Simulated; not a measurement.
**Straining BN (honeycomb monolayer): density functionals against G0W0**

Wanted: gap changes of BN (honeycomb monolayer) under several strains (per length; ions relaxed at each).

Program: an electronic-structure code. Level of theory: a semilocal functional, HSE06 and G0W0, plane waves, PAW. Results are calculated unless marked as measured.

## (1) Starting point

The cell holds 2 atoms: 1 B and 1 N. Cell: a = 2.511 Å, b = 2.511 Å, c = 23.200 Å, α = 90.0°, β = 90.0°, γ = 120.0°. Vacuum lies along c.

The cell is a database's relaxed one; the positions were relaxed with PBE. The runs that relaxed it are not among those shown. The Coulomb interaction is cut off across the vacuum.

## (2) Unstrained: PBE

This step: DFT, PBE, plane waves, PAW; PAW set soft_1.

input.yaml reads:

```yaml
crystal:
  lattice:
    - [2.5113617742, 0.0, 0.0]
    - [-1.2556808871, 2.1749030946, 0.0]
    - [0.0, 0.0, 23.2]
  atoms:
    - { symbol: B, position: [0.3333333333, 0.6666666667, 0.5] }
    - { symbol: "N", position: [0.6666666667, 0.3333333333, 0.5] }
  periodic: [true, true, false]
kpoints:
  mp_grid: { grid: [9, 9, 1] }
  band_path:
    path: [[0.0, 0.0, 0.0], [0.5, 0.0, 0.0], [0.3333333333, 0.3333333333, 0.0]]
    npoints: 1
hamiltonian:
  xc: pbe
  pseudopotentials: { kind: paw, paw: { folder: soft_1 } }
scf:
  occupations: { method: fermi_dirac, width: 0.02 }
  n_extra_bands: 4
output:
  eigenvalues: true
  write_density: true
  write_potential: true
  elf: true
  volumetric_format: npy
```

Launch:

```sh
dft run input.yaml --threads 4 --pin off --max-ram 17510MiB --backend cpu --events-out ev --progress --plain --runs-dir out
```

Numbers of over 12 decimals in the logs are rounded to 6 here.

Output:

```text
scf.n_extra_bands = 4 over 4 filled bands (N_el = 8.0): the run solves 8 bands
Engine: dft, aarch64-unknown-linux-gnu
Pseudopotentials: kind: paw
Pseudopotential: B, paw, valence charge 3, recommended cutoff 420 eV (normal), soft_1/B.paw
Pseudopotential: N, paw, valence charge 5, recommended cutoff 420 eV (normal), soft_1/N.paw
Functional definition: PBE
  parameter kappa = 0.804
  parameter beta = 0.066725
  exchange = pbe_x(kappa = kappa, mu = beta*pi^2/3)
  correlation = pbe_c(beta = beta)
Crystal: 2 atoms, lattice volume = 126.718 Å³
Basis set: ecut = 420 eV, 2471 PW (Γ)
Bands: 8, of which v1, the nominal top of the filled ones, is band 4 counted from 1 (3 counted from 0)
Symmetry: 12 space group operations
Space group: P-6m2 (ITA 187), of the structure as read, at distance tolerance 5.0e-5 Å
k-points: 12 of 81 (time reversal used)
Non-local potential: B, projectors of the file, l = 0: 2, l = 1: 2, l = 2: 1
Non-local potential: N, projectors of the file, l = 0: 2, l = 1: 2, l = 2: 1
PAW form: soft (Blöchl's): semilocal exchange-correlation on the pseudo side does not see the compensation charge
PAW one-centre angular grid: B, 110 points (default); XC on 64 Gauss nodes
PAW one-centre angular grid: N, 110 points (default); XC on 64 Gauss nodes
Initial density: superposition of atomic densities (neutral atoms: chi_scale 0, normalization atom)
Initial wavefunctions: pseudopotential atomic-orbital guess
Functional: x = pbe(κ = 0.804, μ = 0.219515), c = pbe(β = 0.066725)
SCF iter   1: F=—  HF=-544.276638 eV  |F-HF|=—  |Δ(HF+E_count)|=         —  Δρ=6.28e-2  dr2=5.17e0  ethr=3.10e-3  ⟨swp⟩=9.8  Hψ=1100  notcnv=0
preconditioner: auto → none  [insulator: Δε(μ)=6.509 eV  Ē_g=19.157 eV  σ=0.020 eV  W_gap=1.00  n_scr=12 (ndim 8)  ℏωp=9.3 eV  f_vac=0.793  D(μ)=0.00/eV (n_scr^D=0)  ε∞_Penn≈1.2]
SCF iter   2: F=—  HF=-542.621567 eV  |F-HF|=—  |Δ(HF+E_count)|=    1.66e0  Δρ=3.04e-2  dr2=6.56e-1  ethr=3.10e-3  ⟨swp⟩=4.2  Hψ=393  notcnv=0
SCF iter   3: F=—  HF=-542.445058 eV  |F-HF|=—  |Δ(HF+E_count)|=   1.77e-1  Δρ=9.77e-3  dr2=6.81e-2  ethr=3.10e-3  ⟨swp⟩=2.8  Hψ=238  notcnv=0
SCF iter   4: F=—  HF=-542.433640 eV  |F-HF|=—  |Δ(HF+E_count)|=   1.14e-2  Δρ=2.61e-3  dr2=3.45e-3  ethr=8.51e-4  ⟨swp⟩=3.5  Hψ=250  notcnv=0
SCF iter   5: F=—  HF=-542.434223 eV  |F-HF|=—  |Δ(HF+E_count)|=   5.83e-4  Δρ=2.68e-4  dr2=5.04e-5  ethr=4.31e-5  ⟨swp⟩=4.3  Hψ=258  notcnv=0  defer=1
SCF iter   6: F=—  HF=-542.434246 eV  |F-HF|=—  |Δ(HF+E_count)|=   2.29e-5  Δρ=3.67e-5  dr2=1.17e-6  ethr=6.30e-7  ⟨swp⟩=2.9  Hψ=169  notcnv=0  defer=1
SCF iter   7: F=-542.434246 eV  HF=-542.434246 eV  |F-HF|=3.84e-8  |Δ(HF+E_count)|=   6.03e-7  Δρ=7.65e-6  dr2=6.15e-8  ethr=1.25e-9  ⟨swp⟩=8.8  Hψ=931  notcnv=0
SCF 1 converged in 7 iterations: F = -542.434246 eV  dr2 = 6.15e-8
[...]
NSCF: frozen V_eff on 3 k-points
WARN: The output density's exchange-correlation potential varies sharply where the density is thin. Do not read a vacuum level from v_tot or v_xc, or from such a field of the output density. On a cell that repeats whose density bears no net charge and no dipole along the vacuum's axis use v_es (v_loc + v_h of the components); under efield.dipole_correction with no amplitude use v_es + v_field, which holds any externa [...]
SCF converged after 7 iterations
Free energy (F): -542.434246 eV
Harris-Foulkes:  -542.434246 eV  (|F-HF|=3.84e-8)
Internal energy: -542.434246 eV  (E = F + TS)
E sigma→0 (E₀):  -542.434246 eV
Fermi energy:    -3.486752 eV
--- Per-component energies (eV) ---
  E_band       = -103.448929
  E_kinetic    = 180.825138
  E_local      = -5806.747741  (includes V_loc(G=0)·N_el)
  E_nonlocal   = 43.033770
  E_hartree    = 2808.163308
  E_xc         = -91.794538
  E_vxc        = -113.182189  (∫ρ·V_xc dr)
  E_paw        = -206.972295  (= ΣΔE_a)
  E_vpaw       = -23.715324  (= ΣTr[D̂ρ^β])
  E_aug_tail   = 0.000914  (compensation charges beyond the density's cutoff)
  E_ewald      = 2531.057199
  E_smearing   = -0.000000  (= −TS)
  E_closure    = -0.000000  (closes the sum)
  Σ components = -542.434246   (vs F -542.434246, Δ=0.00e0)
--- Band table (eV; the first three rows and the last of 12) ---
  k-point 0: bands = ["-23.4329", "-11.0212", "-7.1664", "-7.1664", "-1.1230 (-1.1232°)", "-0.2276 (-0.2421°)", "0.4814", "0.7698"]
  k-point 1: bands = ["-23.1978", "-10.7051", "-8.1224", "-7.6029", "-0.7195 (-0.7197°)", "0.1471 (0.1341°)", "0.8757", "1.1488"]
  k-point 2: bands = ["-22.5179", "-10.2979", "-9.7850", "-8.5327", "0.4286 (0.4284°)", "1.2160 (1.2092°)", "2.0447", "2.2356"]
  k-point 11: bands = ["-19.8017", "-13.6781", "-12.9710", "-5.8174", "-1.1540", "6.5337", "7.4733", "8.7628"]
  ° read free of the cell's end (the report's vacuum.weakly_bound_levels)
```

Wall time 0.8 s (4 threads of Arm Neoverse V2, shared host); peak memory 0.33 GiB.

Numbers from this step:

```yaml
gap: 4.663 eV
valence_top_at: K
conduction_bottom_at: K
least_direct_gap: 4.663 eV
cell_height: 23.2 Å
thickness_between_outer_atoms: 0 Å
ionisation_potential_top_face: 5.817 eV
electron_affinity_top_face: 1.154 eV
```

The gap is direct, at (0.333, 0.333, 0.000).

## (3) Unstrained: G0W0

G0W0 replaces the xc potential by the self-energy, built once from these orbitals. Only a window of levels is corrected, while the sums run over the empty bands that the input names. This step takes PAW set soft_1 files.

This step: G0W0 on PBE, plane waves, PAW; PAW set soft_1.

input.yaml, the sections that differ from step 2:

```yaml
kpoints:
  mp_grid: { grid: [9, 9, 1] }
scf:
  occupations: { method: fixed }
gw:
  n_empty_bands: 133
  ecut_chi: 60.0
  qp_bands: [v2, c2]
  qp_kpoints: band_edges
  screening: { model: contour_deformation }
# crystal, hamiltonian: as in step 2
# output: removed
```

Output:

```text
[...]
Crystal: 2 atoms, lattice volume = 126.718 Å³
Basis set: ecut = 420 eV, 2471 PW (Γ)
Bands: 8, of which v1, the nominal top of the filled ones, is band 4 counted from 1 (3 counted from 0)
Symmetry: 12 space group operations
[...]
k-points: 12 of 81 (time reversal used)
[...]
SCF iter   1: F=—  HF=-544.276544 eV  |F-HF|=—  |Δ(HF+E_count)|=         —  Δρ=6.28e-2  dr2=5.18e0  ethr=3.10e-3  ⟨swp⟩=6.7  Hψ=798  notcnv=0  defer=24
[...]
SCF iter   7: F=-542.434246 eV  HF=-542.434246 eV  |F-HF|=3.33e-8  |Δ(HF+E_count)|=   4.90e-7  Δρ=7.41e-6  dr2=4.93e-8  ethr=1.25e-9  ⟨swp⟩=11.9  Hψ=990  notcnv=0
SCF 1 converged in 7 iterations: F = -542.434246 eV  dr2 = 4.93e-8
[...]
NSCF: frozen V_eff on 12 k-points
G₀W₀ screening: q 1/12
[... further progress lines ...]
[...]
SCF converged after 7 iterations
Free energy (F): -542.434246 eV
[...]
Internal energy: -542.434246 eV  (E = F + TS)
E sigma→0 (E₀):  -542.434246 eV
Fermi energy:    -5.817916 eV
[...]
--- Band table (eV; the first three rows and the last of 12) ---
[...]
° read free of the cell's end (the report's vacuum.weakly_bound_levels)
--- G₀W₀: contour deformation, 5 samples at zero and on the imaginary axis and 3 off it, 81 q-points, 133 empty bands' worth ---
  eigenvalues of the whole cell's RPA ε∞ on this k-mesh (on a slab, of 1 + 4πα/V) = 1.0828, 1.5218, 1.5218; static W/v taken at q = 0 is 0.787222
  gw.qp_kpoints: band_edges: 7 of 12 stored k-points solved, in 1 pass; an edge of the gap read off the rows below is read off those points alone
    valence top: of the k-points left out ik 7 came nearest to being solved in a further pass, in band 4 (counted from 1, as in the quasiparticle table): it holds the edge there only if its correction is more favourable than any solved in that band by at least 1.615 eV; those differ by 0.404 eV
    conduction bottom: of the k-points left out ik 5 came nearest to being solved in a further pass, in band 5 (counted from 1, as in the quasiparticle table): it holds the edge there only if its correction is more favourable than any solved in that band by at least 1.184 eV; those differ by 1.180 eV
    ik  band        ε_KS         Σx   Σc(E_QP)       V_xc       Z   E_QP_lin       E_QP  E_QP is
     0     3     -7.1671   -23.5772     3.4245   -19.1579  0.8024    -8.1750    -8.1620  root
     0     4     -7.1671   -23.5772     3.4245   -19.1579  0.8024    -8.1750    -8.1620  root
     0     5     -1.1231    -1.4651    -1.7305    -3.8366  0.9040    -0.4786    -0.4821  root
     0     6     -0.2276    -0.5882    -0.8781    -1.7884  0.9407     0.0950     0.0944  root
     1     3     -8.1231   -23.5115     3.6178   -18.7816  0.7936    -9.2540    -9.2351  root
     1     4     -7.6036   -23.4636     3.5042   -18.9236  0.7989    -8.6543    -8.6394  root
     1     5     -0.7197    -1.4458    -1.7279    -3.8215  0.9033    -0.0682    -0.0718  root
     1     6      0.1471    -0.6547    -0.9114    -1.9129  0.9383     0.4946     0.4939  root
[...]
11     3    -12.9717   -23.9050     5.1138   -17.2966  0.7316   -14.5283   -14.4663  root
    11     4     -5.8179   -20.5768     2.4791   -17.1765  0.7971    -6.7500    -6.7391  root
    11     5     -1.1545    -6.0875    -3.7259   -11.4613  0.8183     0.5321     0.4933  root
    11     6      6.5334    -2.4720    -3.2117    -6.7901  0.8541     7.5742     7.6398  root
```

Run time: 16 s. Hardware: 4 threads; peak memory 0.65 GiB; 58 s of CPU time.

Numbers from this step:

```
bands summed                                 : 137
plane waves in the screening matrix          : 155
q-points in the mesh                         : 81
G0W0 gap on the mesh                         : 6.257 eV
k of the valence top                         : 0.3333, 0.3333, 0
k of the conduction bottom                   : 0, 0, 0
starting gap on the mesh                     : 4.663 eV
Z at the valence top                         : 0.7971
Z at the conduction bottom                   : 0.9040
least direct G0W0 gap on the computed points : 7.232 eV
```

The gap on the mesh goes from 4.66 eV to 6.26 eV, a correction of +1.59 eV, though a band edge has moved to another state.

## (4) Unstrained: HSE06

The screened hybrid is the usual rung above semilocal functionals: a quarter of exact exchange, cut off beyond a few ångström.

This step: DFT, HSE06, plane waves, PAW; PAW set soft_1.

input.yaml reads:

```yaml
crystal:
  lattice:
    - [2.5113617742, 0.0, 0.0]
    - [-1.2556808871, 2.1749030946, 0.0]
    - [0.0, 0.0, 23.2]
  atoms:
    - { symbol: B, position: [0.3333333333, 0.6666666667, 0.5] }
    - { symbol: "N", position: [0.6666666667, 0.3333333333, 0.5] }
  periodic: [true, true, false]
kpoints:
  mp_grid: { grid: [9, 9, 1] }
  band_path:
    path: [[0.0, 0.0, 0.0], [0.5, 0.0, 0.0], [0.3333333333, 0.3333333333, 0.0]]
    npoints: 1
hamiltonian:
  xc: hse06
  pseudopotentials: { kind: paw, paw: { folder: soft_1 } }
scf:
  occupations: { method: fixed }
  n_extra_bands: 4
output:
  eigenvalues: true
```

Output:

```text
[...]
davidson cushion auto → on  (no smearing: the cushion is to keep the highest requested band from converging to the state above it; pin scf.eigensolver.cushion to override)
Crystal: 2 atoms, lattice volume = 126.718 Å³
Basis set: ecut = 420 eV, 2471 PW (Γ)
Bands: 8, of which v1, the nominal top of the filled ones, is band 4 counted from 1 (3 counted from 0)
Symmetry: 12 space group operations
[...]
k-points: 12 of 81 (time reversal used)
[...]
iter 1 solved again at ethr=6.45e-2 eV; its pass at ethr=1.00e-1 eV (dr2=5.16e0 eV) is discarded
[...]
SCF iter   5: F=-542.433464 eV  HF=-542.433498 eV  |F-HF|=3.35e-5  |Δ(HF+E_count)|=   2.10e-4  Δρ=3.64e-4  dr2=9.02e-5  ethr=3.63e-5  ⟨swp⟩=3.2  Hψ=271  notcnv=0  defer=6
SCF 1 stopped early in 5 iterations: F = -542.433464 eV  dr2 = 9.02e-5
[...]
Exchange kernel: α = 0.2500, screened, ω = 0.2079 Å⁻¹, Wigner–Seitz truncation, v(0) = 1046.4944 eV·Å³, q-mesh 9×9×1, nearest image of the exchange supercell L = 22.60 Å, pair-density grid 15×15×108, without the augmentation charges, whose exchange is taken in its separable form by FFT convolution over the k-point mesh (sized by the pseudopotential files, 15×15×160 at the most), smooth part of the exact exchange by density-matrix convolution
Frozen-core exchange: fock
SCF iter   1: F=—  HF=-542.535528 eV  |F-HF|=—  |Δ(HF+E_count)|=         —  Δρ=2.97e-3  dr2=6.71e-3  ethr=1.13e-5  ⟨swp⟩=10.0  Hψ=637  notcnv=0
[...]
SCF iter   6: F=-542.535908 eV  HF=-542.535908 eV  |F-HF|=1.24e-7  |Δ(HF+E_count)|=   1.28e-5  Δρ=1.62e-5  dr2=3.37e-7  ethr=3.20e-7  ⟨swp⟩=3.2  Hψ=289  notcnv=0
SCF 2 stopped early in 6 iterations: F = -542.535908 eV  dr2 = 3.37e-7
[...]
hybrid outer 1: dexx = +3.315e-3 eV, tail = 5.86e-6 eV
[...]
Frozen-core exchange: fock
SCF iter   1: F=—  HF=-542.535932 eV  |F-HF|=—  |Δ(HF+E_count)|=         —  Δρ=1.97e-5  dr2=2.44e-7  ethr=3.66e-7  ⟨swp⟩=3.0  Hψ=260  notcnv=0
[...]
SCF iter   2: F=-542.535932 eV  HF=-542.535932 eV  |F-HF|=2.55e-9  |Δ(HF+E_count)|=   5.43e-8  Δρ=4.29e-6  dr2=1.74e-8  ethr=1.36e-10  ⟨swp⟩=3.2  Hψ=637  notcnv=0  defer=4
SCF 3 converged in 2 iterations: F = -542.535932 eV  dr2 = 1.74e-8
hybrid outer 2: dexx = +7.730e-8 eV, tail = 3.79e-8 eV, Δε = 1.31e-3 eV (about 1.17e-4 eV left of the loop's levels)
[...]
hybrid SCF converged: 2 outer / 8 inner (+5 warm-up), last move |dexx| = 7.73e-8 eV, tail = 3.79e-8 eV
Stability not checked: this state was not tested for a lower state beside it, because the functional holds exact exchange (a hybrid, or Hartree-Fock), whose exchange loop this test does not read (fock_operator; see scf.lower_state_search)
Free energy (F): -542.535932 eV
Frozen-core exchange: fock
[...]
Internal energy: -542.535932 eV  (E = F + TS)
E sigma→0 (E₀):  -542.535932 eV
Fermi energy:    -6.593263 eV
[...]
--- Band table (eV; the first three rows and the last of 12) ---
[...]
the weakly bound empty levels are not read free of the cell's end (exact_exchange)
```

Elapsed: 17 s, on 4 threads; peak memory 1.6 GiB; 63 s of CPU time.

Numbers from this step:

```
gap                             : 5.689 eV
valence top at                  : K
conduction bottom at            : Γ
least direct gap                : 6.072 eV
cell height                     : 23.2 Å
thickness between outer atoms   : 0 Å
ionisation potential (top face) : 6.593 eV
electron affinity (top face)    : 0.9039 eV
exact-exchange fraction         : 0.25
```

The gap stands +1.03 eV against PBE, and the conduction bottom moves to Γ.

## (5) Biaxial in xy +4.0 %: PBE

This step: DFT, PBE, plane waves, PAW; PAW set soft_1.

The cell differs from the one that the last finished run ended in (a 2.511 → 2.612 Å, b 2.511 → 2.612 Å).

input.yaml, the sections that differ from step 4:

```yaml
crystal:
  lattice:
    - [2.6118162452, 0.0, 0.0]
    - [-1.3059081226, 2.2618992184, 0.0]
    - [0.0, 0.0, 23.2]
  atoms:
    - { symbol: B, position: [0.3333333333, 0.6666666667, 0.5] }
    - { symbol: "N", position: [0.6666666667, 0.3333333333, 0.5] }
  periodic: [true, true, false]
hamiltonian:
  xc: pbe
  pseudopotentials: { kind: paw, paw: { folder: soft_1 } }
scf:
  occupations: { method: fermi_dirac, width: 0.02 }
  n_extra_bands: 4
# kpoints, output: as in step 4
```

Output:

```text
[...]
Crystal: 2 atoms, lattice volume = 137.058 Å³
Basis set: ecut = 420 eV, 2735 PW (Γ)
Bands: 8, of which v1, the nominal top of the filled ones, is band 4 counted from 1 (3 counted from 0)
Symmetry: 12 space group operations
[...]
k-points: 12 of 81 (time reversal used)
[...]
SCF iter   1: F=—  HF=-543.753257 eV  |F-HF|=—  |Δ(HF+E_count)|=         —  Δρ=5.61e-2  dr2=4.57e0  ethr=3.10e-3  ⟨swp⟩=9.5  Hψ=1074  notcnv=0
[...]
SCF iter   8: F=-542.259803 eV  HF=-542.259803 eV  |F-HF|=2.42e-9  |Δ(HF+E_count)|=   6.59e-8  Δρ=1.57e-6  dr2=3.86e-9  ethr=1.25e-9  ⟨swp⟩=2.4  Hψ=241  notcnv=0
SCF 1 converged in 8 iterations: F = -542.259803 eV  dr2 = 3.86e-9
[...]
SCF converged after 8 iterations
Free energy (F): -542.259803 eV
[...]
Internal energy: -542.259803 eV  (E = F + TS)
E sigma→0 (E₀):  -542.259803 eV
Fermi energy:    -3.782484 eV
[...]
--- Band table (eV; the first three rows and the last of 12) ---
[...]
° read free of the cell's end (the report's vacuum.weakly_bound_levels)
```

The job ended after 0.72 s (4 threads; peak memory 0.33 GiB; 2.3 s of CPU time).

This step gave:

- gap: 4.358 eV
- valence top at: K
- conduction bottom at: K
- least direct gap: 4.358 eV
- cell height: 23.20 Å
- thickness between outer atoms: 0 Å
- ionisation potential (top face): 5.961 eV
- electron affinity (top face): 1.603 eV

The gap is direct, at (0.333, 0.333, 0.000).

## (6) Biaxial in xy +4.0 %: G0W0

This step: G0W0 on PBE, plane waves, PAW; PAW set soft_1.

input.yaml, the sections that differ from step 5:

```yaml
kpoints:
  mp_grid: { grid: [9, 9, 1] }
scf:
  occupations: { method: fixed }
gw:
  n_empty_bands: 133
  ecut_chi: 60.0
  qp_bands: [v2, c2]
  qp_kpoints: band_edges
  screening: { model: contour_deformation }
# crystal, hamiltonian: as in step 5
# output: removed
```

Output:

```text
[...]
Crystal: 2 atoms, lattice volume = 137.058 Å³
Basis set: ecut = 420 eV, 2735 PW (Γ)
Bands: 8, of which v1, the nominal top of the filled ones, is band 4 counted from 1 (3 counted from 0)
Symmetry: 12 space group operations
[...]
k-points: 12 of 81 (time reversal used)
[...]
1     6      0.1005    -0.7810    -0.9500    -2.1035  0.9321     0.4740     0.4730  root
[...]
11     3    -12.9683   -23.1347     4.9962   -16.7554  0.7199   -14.4134   -14.3514  root
    11     4     -5.9613   -20.3756     2.5404   -16.9797  0.7863    -6.8273    -6.8168  root
    11     5     -1.6033    -5.8457    -3.7747   -11.1838  0.8085    -0.0008    -0.0398  root
    11     6      6.0338    -2.2582    -3.1145    -6.4100  0.9047     7.0680     7.0712  root
[key lines of the parts left out:]
SCF converged after 7 iterations
Free energy (F): -542.259803 eV
Fermi energy:    -5.961284 eV
```

Elapsed: 19 s, on 4 threads; peak memory 0.67 GiB.

Numbers from this step:

```yaml
bands_summed: 137
plane_waves_in_the_screening_matrix: 155
g0w0_gap_on_the_mesh: 6.299 eV
k_of_the_valence_top: 0.3333, 0.3333, 0
k_of_the_conduction_bottom: 0, 0, 0
starting_gap_on_the_mesh: 4.358 eV
least_direct_g0w0_gap_on_the_computed_points: 6.777 eV
```

The gap on the mesh goes from 4.36 eV to 6.30 eV, a correction of +1.94 eV, though a band edge has moved to another state.

(Continued in part 2 of 3.)

[Paths, hosts, dates, memory and timing lines, banners, echoed tables and standing remarks are left out of the program output.]

[Logs are printed without paths, hosts, clocks, repeated set-up lines and the standing remarks that a program may print on its own settings, such as how far it seeks lower states.]

[Runs of the session that timed out or met a known fault of the program may be left out.]

[Cells called generated may have been cut or substituted from an entry of the Crystallography Open Database or the Materials Project.]

[Hosts, paths, dates, database ids (printed as entryN), source tags and the programs' standing remarks are cut or masked in the printed files.]
